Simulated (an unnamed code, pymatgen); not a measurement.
**Indexing a powder pattern**

A single-phase powder gives the lines below with Cu Kα1 X-rays, λ = 1.54056 Å. Its formula is Ti3Mo. Its calculated density is 6.01 g/cm³.

Calculated pattern (pymatgen): kinematic powder X-ray diffraction, neutral independent atoms without anomalous dispersion, Lorentz-polarisation factor of an unpolarised beam without monochromator, isotropic B of 1.07 Å² (Mo) and 1.3 Å² (Ti). Listed are lines of intensity 1 or more between 5° and 85°.

```tsv
2θ (°)	d (Å)	I
19.176	4.6246	7.2
25.420	3.5010	14.7
33.476	2.6746	3.6
37.607	2.3898	5.2
38.865	2.3153	100.0
38.917	2.3123	24.9
48.069	1.8912	24.6
52.212	1.7505	1.9
52.253	1.7492	1.9
55.151	1.6640	3.2
55.231	1.6618	1.6
62.584	1.4830	2.1
63.494	1.4639	17.9
70.339	1.3373	6.2
70.443	1.3356	12.2
76.202	1.2483	1.2
83.391	1.1580	13.7
83.424	1.1576	6.8
83.556	1.1561	1.7
```

**Task.** Index the lines, give the cell and say what the absences tell of the space group.

A cell with tetragonal axes accounts for every line: 1/d² = (h² + k²)/a² + l²/c². Least squares over the listed lines gives 1/a² = 0.069896 and 1/c² = 0.011689 Å⁻².

| 2θ (°) | 1/d² obs | hkl | 1/d² calc |
| --- | --- | --- | --- |
| 19.176 | 0.04676 | 002 | 0.04676 |
| 25.420 | 0.08159 | 101 | 0.08158 |
| 33.476 | 0.13979 | 110 | 0.13979 |
| 37.607 | 0.17510 | 103 | 0.17510 |
| 38.865 | 0.18655 | 112 | 0.18655 |
| 38.917 | 0.18703 | 004 | 0.18703 |
| 48.069 | 0.27958 | 200 | 0.27958 |
| 52.212 | 0.32634 | 202 | 0.32634 |
| 52.253 | 0.32682 | 114 | 0.32682 |
| 55.151 | 0.36117 | 211 | 0.36117 |
| 55.231 | 0.36213 | 105 | 0.36213 |
| 62.584 | 0.45468 | 213 | 0.45468 |
| 63.494 | 0.46661 | 204 | 0.46661 |
| 70.339 | 0.55917 | 220 | 0.55916 |
| 70.443 | 0.56061 | 116 | 0.56061 |
| 76.202 | 0.64172 | 215 | 0.64171 |
| 83.391 | 0.74571 | 312 | 0.74571 |
| 83.424 | 0.74619 | 224 | 0.74619 |
| 83.556 | 0.74812 | 008 | 0.74812 |

Cell: a = 3.7825 Å, c = 9.2492 Å; volume 132.3 Å³.

All indices obey h+k+l=2n, so the lattice is body-centred (I). The space group sets no further condition on zones or rows. Absences alone leave I4, I-4, I4/m, I422, I4mm, I-4m2, I-42m and I4/mmm; intensities must choose among them.

Z = ρV/(1.6605 M) = 6.01 × 132.3/(1.6605 × 239.54) = 2.00, so Z = 2.

Structure used (Ti3Mo, I4/mmm (no. 139)):

```csv
site,atom,x,y,z
2a,Mo,0,0,0
2b,Ti,1/2,1/2,0
4d,Ti,1/2,0,1/4
```

The structure is made up (other elements in a known structure type) and was relaxed with DFT (PBE) in that symmetry; it need not be stable.

What the underlying runs cost (Ti3Mo), all on 4 threads of AMD EPYC 7R13 (Zen 3), shared host:

| program | run | level | atoms | k-mesh | cutoff | wall time |
| --- | --- | --- | --- | --- | --- | --- |
| pymatgen | X-ray powder pattern | – | – | – | – | 2.8 s |
| unnamed code | cell relaxation | PBE | 4 | 9×9×9 | 420 eV | 20 s |

[Logs are printed without paths, hosts, clocks, repeated set-up lines and the standing remarks that a program may print on its own settings, such as how far it seeks lower states.]

[A formula made up here can match a known compound.]
